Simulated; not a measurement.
# Lattice dynamics of CsBr (model cell, started as zinc blende), part 2 of 3

How does CsBr (model cell, started as zinc blende) vibrate, and is this structure a minimum?

DFT PBEsol, scalar-relativistic, plane waves, PAW.

So far. Step 3 (Tight relaxation): The forces vanish by symmetry and the pressure is 0.000 GPa, within the tolerances set. The cell now holds 64.42 Å³/atom. The relaxed cell has a = 8.017 Å (conventional setting).

The structure was built from a prototype and need not be the compound's stable phase.

### Step 4. Modes at Γ

The zone centre comes first: it holds the modes that light can see, as far as symmetry allows. The response to a homogeneous field gives the Born charges and the dielectric tensor, and its change with displacement the Raman tensors.

input.yaml

```yaml
crystal:
  lattice:
    - [0.0, 4.0086544917, 4.0086544917]
    - [4.0086544917, 0.0, 4.0086544917]
    - [4.0086544917, 4.0086544917, 0.0]
  atoms:
    - { symbol: Cs, position: [0.0, 0.0, 0.0] }
    - { symbol: Br, position: [0.25, 0.25, 0.25] }
kpoints:
  mp_grid: { grid: [6, 6, 6] }
hamiltonian:
  xc: pbesol
scf:
  occupations: { method: fixed }
output:
  eigenvalues: true
phonons:
  method: dfpt
  dielectric: true
  rigid_motions: translations
  raman: true
```

Command:

```sh
> dft run input.yaml --threads 4 --pin off --max-ram 7168MiB --backend cpu --events-out ev --progress --plain --runs-dir out
```

Numbers of over 12 decimals in the logs are rounded to 6 here.

Output:

```text
[...]
Crystal: 2 atoms, lattice volume = 128.833 Å³
Basis set: ecut = 420 eV, 2565 PW (Γ), exchange–correlation on 80×80×80 points (8 copies of the dense FFT grid, shifted against one another)
Bands: 12, of which v1, the nominal top of the filled ones, is band 8 counted from 1 (7 counted from 0)
Symmetry: 24 space group operations
k-points: 46 of 216 (irreducible under 4 space group operations, time reversal used)
[...]
SCF iter   1: F=—  HF=-8325.630208 eV  |F-HF|=—  |Δ(HF+E_count)|=         —  Δρ=8.20e-4  dr2=8.87e-4  ethr=1.77e-3  ⟨swp⟩=6.0  Hψ=3233  notcnv=0  defer=85
[...]
SCF iter   6: F=-8325.630559 eV  HF=-8325.630559 eV  |F-HF|=2.71e-10  |Δ(HF+E_count)|=   3.73e-8  Δρ=1.74e-7  dr2=2.15e-11  ethr=1.00e-12  ⟨swp⟩=9.7  Hψ=4827  notcnv=0
SCF 1 converged in 6 iterations: F = -8325.630559 eV  dr2 = 2.15e-11
[...]
NSCF: frozen V_eff on 2 k-points
DFPT response loops at Γ: preconditioner auto → none (the input reference at scf.mixing.eps_inf says where Resta's filter doesn't serve); β = 0.50; Broyden in place of MSR1
── the response to a field inside a basis, on 6×6×6 k-points: an SCF that follows is theirs, and a resumed run solves both again ──
Bands: 9, of which v1, the nominal top of the filled ones, is band 8 counted from 1 (7 counted from 0)
k-points: 28 of 216 (irreducible under 6 space group operations, time reversal used)
[...]
Eigensolver: Dense (28 Hₖ)
SCF iter   1: F=—  HF=-8325.629651 eV  |F-HF|=—  |Δ(HF+E_count)|=         —  Δρ=1.81e-5  dr2=9.70e-8  ethr=1.00e-1
[...]
SCF iter   3: F=-8325.629652 eV  HF=-8325.629652 eV  |F-HF|=1.11e-10  |Δ(HF+E_count)|=   2.02e-7  Δρ=2.02e-7  dr2=3.06e-11  ethr=1.48e-10
SCF 1 converged in 3 iterations: F = -8325.629652 eV  dr2 = 3.06e-11
[...]
SCF converged after 6 iterations
Free energy (F): -8325.630559 eV
[...]
Internal energy: -8325.630559 eV  (E = F + TS)
E sigma→0 (E₀):  -8325.630559 eV
Fermi energy:    -0.570960 eV
[...]
--- Band table (eV; the first three rows and the last of 46) ---
  k-point 0: bands = [... 4 lower, -6.8452, -0.8103, -0.8103, -0.8103, 3.5309, 6.6230, 6.6230, 7.5689]
  k-point 1: bands = [... 4 lower, -6.8444, -0.8272, -0.7840, -0.7840, 3.8980, 6.4343, 6.4343, 7.2915]
  k-point 2: bands = [... 4 lower, -6.8448, -0.8278, -0.7326, -0.7326, 4.7173, 6.3794, 6.3794, 6.5359]
  k-point 45: bands = [... 4 lower, -6.7600, -0.8688, -0.6918, -0.6071, 5.1894, 5.6228, 6.7482, 6.9651]
--- Phonons (Γ-DFPT): 2 representative perturbations + reference, on 46 of 216 k-points (Σ response iterations 6) ---
  k mesh reduced under 4 symmetry operations, with k and −k counted as one. Each operation leaves every solved perturbation unchanged. A smaller set is not considered because the run solves the response to a homogeneous field
  ASR residual: 1.253e-4 → 0.000e0 eV/Å²; symmetrization residual: 4.564e-6 eV/Å²
  ASR residual per site (eV/Å²): 1.25e-4 5.23e-5
  Γ frequencies (cm⁻¹): 0.00 0.00 0.00 79.85 79.85 79.85
  ε∞ (high-frequency dielectric tensor):
        2.098213     0.000000    -0.000000
       -0.000000     2.098213     0.000000
        0.000000    -0.000000     2.098213
  ε⁰ (static dielectric tensor: ions relaxed, cell fixed):
        3.611858    -0.000000    -0.000000
       -0.000000     3.611858    -0.000000
        0.000000    -0.000000     3.611858
  ε⁰ − ε∞ (ionic part):
        1.513645    -0.000000    -0.000000
       -0.000000     1.513645    -0.000000
       -0.000000    -0.000000     1.513645
  softest optical mode at Γ: 79.85 cm⁻¹; the repairs (sum rule, projections) moved no ω² at Γ by more than (0.59 cm⁻¹)²
  Born effective charges Z* (e; rows j = field, columns β = displacement):
    site 0:
         1.12296    0.00000    0.00000
        -0.00000    1.12296   -0.00000
        -0.00000   -0.00000    1.12296
    site 1:
        -1.12296   -0.00000   -0.00000
         0.00000   -1.12296    0.00000
         0.00000    0.00000   -1.12296
  Z* charge neutrality: 5.718e-6 e pre-enforcement
  k-mesh period / interband length: 34.0 Å / 1.14 Å = 29.71 at k = (0.0000, 0.0000, 0.0000), direct gap 4.341 eV — 14 or more, which is no proof of convergence
  Raman tensors (in the event stream and the table raman_tensors.tsv): an entry may err by 6.0e-4 Å², one of the second-order susceptibility by 1.3e-3 pm/V (basis, points and sum rule); their sum over the sites missed zero by 4.668e-5 Å² ahead of its enforcement
  optical modes at Γ without the LO–TO term, one row a degenerate level:
      ω (cm⁻¹)  modes    IR ((D/Å)²/amu)  static Raman (Å⁴/amu)  depolarisation
         79.85      3             1.7490                 8.8580           0.750
  optical modes at Γ + LO–TO along q̂ = [1.0000, 0.0000, 0.0000]:
      ω (cm⁻¹)  modes    IR ((D/Å)²/amu)  static Raman (Å⁴/amu)  depolarisation
         79.85      2             1.1660                 5.9053           0.750
        104.77      1             0.5830                 1.2619           0.750
  optical modes at Γ + LO–TO along q̂ = [0.0000, 1.0000, 0.0000]:
      ω (cm⁻¹)  modes    IR ((D/Å)²/amu)  static Raman (Å⁴/amu)  depolarisation
         79.85      2             1.1660                 5.9053           0.750
        104.77      1             0.5830                 1.2619           0.750
  optical modes at Γ + LO–TO along q̂ = [0.0000, 0.0000, 1.0000]:
      ω (cm⁻¹)  modes    IR ((D/Å)²/amu)  static Raman (Å⁴/amu)  depolarisation
         79.85      2             1.1660                 5.9053           0.750
        104.77      1             0.5830                 1.2619           0.750
```

Wall time 67 s (4 threads of Arm Neoverse V2, shared host); peak memory 0.98 GiB; 4.3 min of CPU time.

This step gave:

```yaml
sum_rule_residual_before_enforcement: 1.25e-4 eV/Å²
miss_of_the_charge_sum_rule: 5.72e-6 e
point_group: -43m
highest_optical_mode_at_the_zone_centre_no_lo_to_term: 79.85 cm⁻¹
lowest_optical_zone_centre_mode: 79.85 cm⁻¹
mean_high_frequency_dielectric_constant: 2.098
largest_born_charge_third_of_the_trace: 1.123 e
mean_static_dielectric_constant: 3.612
top_of_the_zone_centre_spectrum_with_the_field: 104.8 cm⁻¹
```

Without the LO-TO term. Patterns of degenerate modes are one choice out of their space. The modes at Γ (shares of kinetic energy by element, %):

```csv
mode,frequency (cm⁻¹),symmetry,Cs %,Br %
1,0.0,acoustic,62,38
2,0.0,acoustic,62,38
3,0.0,acoustic,62,38
4,79.8,T2,38,62
5,79.8,T2,38,62
6,79.8,T2,38,62
```

Displacements in mode 6 (79.8 cm⁻¹), the largest set to 1:
```
Cs1  0.00 -0.60  0.00
Br2  0.00  1.00  0.00
```

Optical modes at the zone centre, without and with the macroscopic field of the longitudinal modes; each column is sorted by frequency, so a row need not hold one and the same mode. Modes with and without the field, by row:

```csv
rank among optical modes,no field (cm⁻¹),"q along (1, 0, 0) (cm⁻¹)"
1,79.8,79.8
2,79.8,79.8
3,79.8,104.8
```

Born charge (rows field, columns displacement) (e), principal values of the symmetric part by kind of site:

```csv
atom,atoms with these values,low,middle,high,mean
Cs1,1,1.12,1.12,1.12,1.12
Br2,1,-1.12,-1.12,-1.12,-1.12
```

In full for Br2:

```
-1.12  0.00  0.00
 0.00 -1.12  0.00
 0.00  0.00 -1.12
```

High-frequency dielectric tensor:

```
2.10 0.00 0.00
0.00 2.10 0.00
0.00 0.00 2.10
```

Static dielectric tensor (ions relaxed, fixed cell):

```
3.61 0.00 0.00
0.00 3.61 0.00
0.00 0.00 3.61
```

Transverse modes. Lines of the infrared spectrum (strongest = 100):

| position (cm⁻¹) | label | relative intensity |
| --- | --- | --- |
| 80 | T2 | 100 |

Activity x (w_L - w)^4 (n + 1)/w, 532 nm, 300 K; modes without the macroscopic field alone. Lines of the Raman spectrum (strongest = 100):

```
position (cm⁻¹)  label  relative intensity
             80     T2                 100
```

Static second-order susceptibility (pm/V), twice the coefficient d of second-harmonic generation. Second order susceptibility, by row:

```csv
field along,xx,yy,zz,yz,xz,xy
x,0,0,0,5.95,0,0
y,0,0,0,0,5.95,0
z,0,0,0,0,0,5.95
```

Before it was imposed, the acoustic sum rule was missed by 1.3e-4 eV/Å² and the charge sum rule by 5.7e-6 e. Small misses are needed for a sound result but don't prove that mesh and cutoff are converged. The lowest optical mode is real, 79.8 cm⁻¹.

[end of part 2 of 3]

[Logs are printed without paths, hosts, clocks, repeated set-up lines and the standing remarks that a program may print on its own settings, such as how far it seeks lower states.]

[Hosts, paths, dates, database ids (printed as entryN), source tags and the programs' standing remarks are cut or masked in the printed files.]
